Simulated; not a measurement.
# Screened interactions in Tl2MoBr6 (started from the K2PtCl6 type) (Fm-3m), part 2 of 2

Wanted: the parameters of a Hubbard-Kanamori model for Tl2MoBr6 (started from the K2PtCl6 type) (Fm-3m).

Non-magnetic LDA, then constrained RPA, plane waves, PAW.

So far: Set-up; LDA bands and orbital weights.

The structure was built from a prototype and need not be the compound's stable phase.

### 3. Constrained RPA: Mo t2g, bands v1 to c2, 2×2×2 mesh, medium accuracy

Constrained RPA screens the interaction with every transition except those inside the target bands, which a later many-body model would treat itself.

This step: constrained RPA on LDA, plane waves, PAW.

The input, input.yaml:

```yaml
crystal:
  lattice:
    - [0.0, 4.94866847, 4.94866847]
    - [4.94866847, 0.0, 4.94866847]
    - [4.94866847, 4.94866847, 0.0]
  atoms:
    - { symbol: Tl, position: [0.25, 0.25, 0.25] }
    - { symbol: Tl, position: [0.75, 0.75, 0.75] }
    - { symbol: Mo, position: [0.0, 0.0, 0.0] }
    - { symbol: Br, position: [0.2505093822, 0.2505093822, 0.7494906178] }
    - { symbol: Br, position: [0.7494906178, 0.7494906178, 0.2505093822] }
    - { symbol: Br, position: [0.2505093822, 0.7494906178, 0.2505093822] }
    - { symbol: Br, position: [0.7494906178, 0.2505093822, 0.7494906178] }
    - { symbol: Br, position: [0.7494906178, 0.2505093822, 0.2505093822] }
    - { symbol: Br, position: [0.2505093822, 0.7494906178, 0.7494906178] }
kpoints:
  mp_grid: { grid: [4, 4, 4] }
hamiltonian:
  xc: lda
scf:
  occupations: { method: gaussian, width: 0.08 }
  n_extra_bands: 19
  max_iter: 150
  lower_state_search: "off"
output:
  crpa:
    kmesh: [2, 2, 2]
    target_bands: [v1, c2]
    projections: [{ species: Mo, l: d, shell: 4, orbitals: [dxz, dyz, dxy] }]
  local_orbitals:
    kmesh: [4, 4, 4]
    orbitals: [{ species: Mo, l: d, shell: 4, orbitals: [dxz, dyz, dxy] }]
    window: { bands: [v1, c2] }
    seedname: lo
```

Launch:

```sh
> dft run input.yaml --threads 4 --pin off --max-ram 14745MiB --backend cpu --events-out ev --progress --plain --runs-dir out
```

Numbers of over 12 decimals in the logs are rounded to 6 here.

The program printed:

```text
[...]
Crystal: 9 atoms, lattice volume = 242.379 Å³
Basis set: ecut = 420 eV, 4693 PW (Γ)
Bands: 60, of which v1, the nominal top of the filled ones, is band 41 counted from 1 (40 counted from 0)
Symmetry: 48 space group operations
[...]
k-points: 8 of 64
[...]
SCF iter   1: F=—  HF=-43304.540083 eV  |F-HF|=—  |Δ(HF+E_count)|=         —  Δρ=4.29e-3  dr2=2.94e-2  ethr=1.77e-3  ⟨swp⟩=7.2  Hψ=2185  notcnv=0  defer=62
[...]
SCF iter   8: F=-43304.538449 eV  HF=-43304.538449 eV  |F-HF|=1.22e-8  |Δ(HF+E_count)|=   1.50e-8  Δρ=1.50e-6  dr2=2.17e-8  ethr=1.22e-10  ⟨swp⟩=12.9  Hψ=2006  notcnv=0
SCF 1 converged in 8 iterations: F = -43304.538449 eV  dr2 = 2.17e-8
[...]
NSCF: frozen V_eff on 11 k-points
[...]
cRPA screening: q 1/8
cRPA screening: q 2/8
cRPA screening: q 6/8 (q-point 4)
SCF converged after 8 iterations
Free energy (F): -43304.538449 eV
[...]
Internal energy: -43304.501953 eV  (E = F + TS)
E sigma→0 (E₀):  -43304.520201 eV
Entropy (-TS):   -0.036497 eV (-4.055 meV/atom)
Fermi energy:    6.720815 eV
[...]
--- Band table (eV; the first three rows and the last of 8) ---
  k-point 0: bands = [... 37 lower, 5.3799, 5.3799, 5.3799, 6.2550, 6.2550, 6.2550, 10.0377, 10.0377, ... 15 higher]
  k-point 1: bands = [... 37 lower, 5.0781, 5.0781, 5.1794, 6.5223, 6.5223, 6.5383, 9.7127, 9.7127, ... 15 higher]
  k-point 2: bands = [... 37 lower, 4.7999, 4.9722, 4.9722, 6.7122, 6.7122, 6.8201, 8.8785, 9.0789, ... 15 higher]
  k-point 7: bands = [... 37 lower, 4.5624, 4.8584, 4.8584, 6.9870, 6.9870, 7.2212, 8.8252, 9.2608, ... 15 higher]
--- cRPA (band scheme, projected local orbitals): target bands 41..43 (1-based), 3 Wannier function(s), 2×2×2 mesh, 86 bands' worth read of 91 solved, ecut_chi 136.0 eV, v(q+G=0) probe_charge, pair densities all_electron ---
  bands read: the sum over 86 bands ends inside a degenerate multiplet in 5 slots, whose members it reads at an even weight; the widest, k=0: bands 85 to 87 (counted from 1) at 2/3 each
  χ-basis size per q: N_G = 846..893
  window electrons = 2.0000, filled by tetrahedron_uncorrected; constrained ε̄⁻¹(q = 0, 0) head = 0.117416; min gauge Gram eig = 0.5975
  Kanamori averages over each shell's own Wannier functions (sites counted from 0, functions from 1):
    Site 2, 4D, 3 of 5 d orbitals (Wannier functions 1, 2, 3; wannier90's mr 2, 3, 5):
      screened: U = 1.9225 eV, U' = 1.4193 eV, J = 0.2245 eV
      screened, to within: U = 4.2e-3 eV, U' = 4.2e-3 eV, J = 5.0e-4 eV
      bare: V = 9.9709 eV, V' = 9.2238 eV, J = 0.3306 eV
  Hermiticity witness max|P − P†| over intra, direct and exchange elements: 8.88e-15 eV (screened), 2.12e-27 eV (bare)
  Reality witness max|Im| over intra, direct and exchange elements: 1.09e-19 eV (screened), 7.66e-19 eV (bare)
```

Elapsed: 27 s, on 4 threads of Arm Neoverse V1, shared host; peak memory 1.1 GiB; 1.7 min of CPU time.

Numbers from this step:

| Item | Value |
| --- | --- |
| U | 1.923 eV |
| U prime (inter-orbital) | 1.419 eV |
| J | 0.2245 eV |
| bare V | 9.971 eV |
| bare J | 0.3306 eV |
| stated bound on U | 0.004132 eV |
| U over bare V | 0.1928 |
| electrons in the window | 2.000 |
| head of the constrained inverse dielectric matrix | 0.1174 |
| least eigenvalue of the projection's overlap | 0.5975 |
| target functions | 3 |
| bands in the sums | 86 |
| r.m.s. miss of the model bands | 0.005116 eV |
| width of the target bands | 0.9728 eV |
| weight of the projected orbitals in the window | 0.6908 |

On the Mo t2g shell, screening brings the on-site interaction from 10.0 eV down to U = 1.92 eV.

Kanamori averages over each shell's functions. Crpa shells, by row:

```csv
site,element,shell,orbitals,U (eV),U' (eV),J (eV),bare V (eV),bare V' (eV),bare J (eV),bound on U (eV)
3,Mo,4D,3,1.923,1.419,0.2245,9.971,9.224,0.3306,0.004132
```

Density-density elements U_iijj, eV. U matrix, by row:

```csv
orbital,Mo3 dxz,Mo3 dyz,Mo3 dxy
Mo3 dxz,1.923,1.419,1.419
Mo3 dyz,1.419,1.923,1.419
Mo3 dxy,1.419,1.419,1.923
```

Exchange elements U_ijji, eV. J matrix, by row:

```csv
orbital,Mo3 dxz,Mo3 dyz,Mo3 dxy
Mo3 dxz,-,0.225,0.225
Mo3 dyz,0.225,-,0.225
Mo3 dxy,0.225,0.225,-
```

Projected local orbitals of the target window. The electronic bands at the labelled points (eV, zero at the Fermi level; # counts the bands kept):

```csv
point,#1,#2,#3
Γ,-0.47,-0.47,-0.47
halfway,-0.36,0.06,0.06
X,-0.10,0.51,0.51
halfway,-0.05,0.48,0.51
U,0.04,0.40,0.48
jump to K,0.04,0.40,0.48
halfway,-0.10,-0.07,-0.06
Γ,-0.47,-0.47,-0.47
halfway,-0.20,-0.20,-0.18
L,-0.01,-0.01,0.10
halfway,0.10,0.14,0.33
W,0.27,0.27,0.50
halfway,0.01,0.46,0.50
X,-0.10,0.51,0.51
```

The same for Kohn-Sham, solved directly:

```csv
point,#1,#2,#3
Γ,-0.47,-0.47,-0.47
X,-0.10,0.51,0.51
U,0.04,0.40,0.47
K,0.04,0.40,0.47
Γ,-0.47,-0.47,-0.47
L,-0.01,-0.01,0.10
W,0.27,0.27,0.50
X,-0.10,0.51,0.51
```

The first set of electronic bands as a text plot (rows in eV):

```
    0.5 |           *******                              ********
    0.4 |         **    *                               *    *
    0.4 |                ***                           *    *
    0.4 |
    0.3 |        *         **                         *    *
    0.3 |                                                 *
    0.2 |                   *                        *   *
    0.2 |       *            **                     *   *  *
    0.2 |                                             **
    0.1 |                    **                   ** *      *
    0.1 |                  *   *                **  * *
    0.0 |      *         ** ****               *   ***       *
    0.0 |               *      *              * ****
    0.0 |              *                       *              *
   -0.1 |    **      **         *            **                **
   -0.1 |           *                        *
   -0.2 |         **             *
   -0.2 |                        *          *
   -0.2 |   *    *                **
   -0.3 |       *                          *
   -0.3 |                         **
   -0.4 |  *   *                    *     *
   -0.4 |    **                     *    *
   -0.4 |****                        ****
         Γ           X  U|K            Γ         L        W     X
```

Onsite levels, by row:

```csv
orbital,level less Fermi level (eV)
Mo3 dxz,0.1034
Mo3 dyz,0.1034
Mo3 dxy,0.1034
```

Largest distinct elements between sites. Hoppings, by row:

```csv
from,to,cell,distance (Å),t (eV)
Mo3 dyz,Mo3 dyz,-1 0 0,6.998,-0.1042
Mo3 dxz,Mo3 dxz,0 1 -1,6.998,-0.0229
Mo3 dyz,Mo3 dyz,-2 0 0,14,-0.0116
Mo3 dyz,Mo3 dxy,1 0 -1,6.998,0.0111
Mo3 dxz,Mo3 dxz,-1 1 1,9.897,0.0087
Mo3 dxy,Mo3 dxy,-1 -1 1,9.897,0.0051
Mo3 dxy,Mo3 dxy,-1 -1 2,12.12,0.0021
Mo3 dyz,Mo3 dxz,0 0 -2,14,0.0019
Mo3 dyz,Mo3 dxy,2 -1 -2,15.65,8.00e-4
Mo3 dxz,Mo3 dxz,1 -2 0,12.12,7.00e-4
Mo3 dxy,Mo3 dxy,-1 -1 3,17.14,-3.00e-4
Mo3 dxy,Mo3 dyz,2 -1 0,12.12,2.00e-4
```

### 4. What came out

```json
{
  "Mo t2g": "U 1.92 eV, U′ 1.42 eV, J 0.22 eV, bare V 10.0 eV",
  "method": "constrained RPA on non-magnetic LDA, 2×2×2 mesh, static; search for lower states off"
}
```

What this shows: For Mo t2g, screening cuts the on-site interaction from 9.97 eV to 1.92 eV. U − 2J differs from U′ by +0.05 eV, so the Kanamori relation holds well. U is 2.0 times the width of the target bands. The parent state is non-magnetic and the interaction static (zero frequency); U depends on the window and the orbitals, so it belongs to this model alone. The bands cross the Fermi level under this constraint, which need not be the crystal's state: magnetic order, correlation or a lattice distortion may open a gap. Spin-orbit coupling, which is strong for atoms this heavy, is left out. Coarse meshes can leave U off its limit, most where the target bands are metallic.

[Paths, hosts, dates, memory and timing lines, banners, echoed tables and standing remarks are left out of the program output.]

[Logs are printed without paths, hosts, clocks, repeated set-up lines and the standing remarks that a program may print on its own settings, such as how far it seeks lower states.]

[Runs of the session that timed out or met a known fault of the program may be left out.]

[Hosts, paths, dates, database ids (printed as entryN), source tags and the programs' standing remarks are cut or masked in the printed files.]
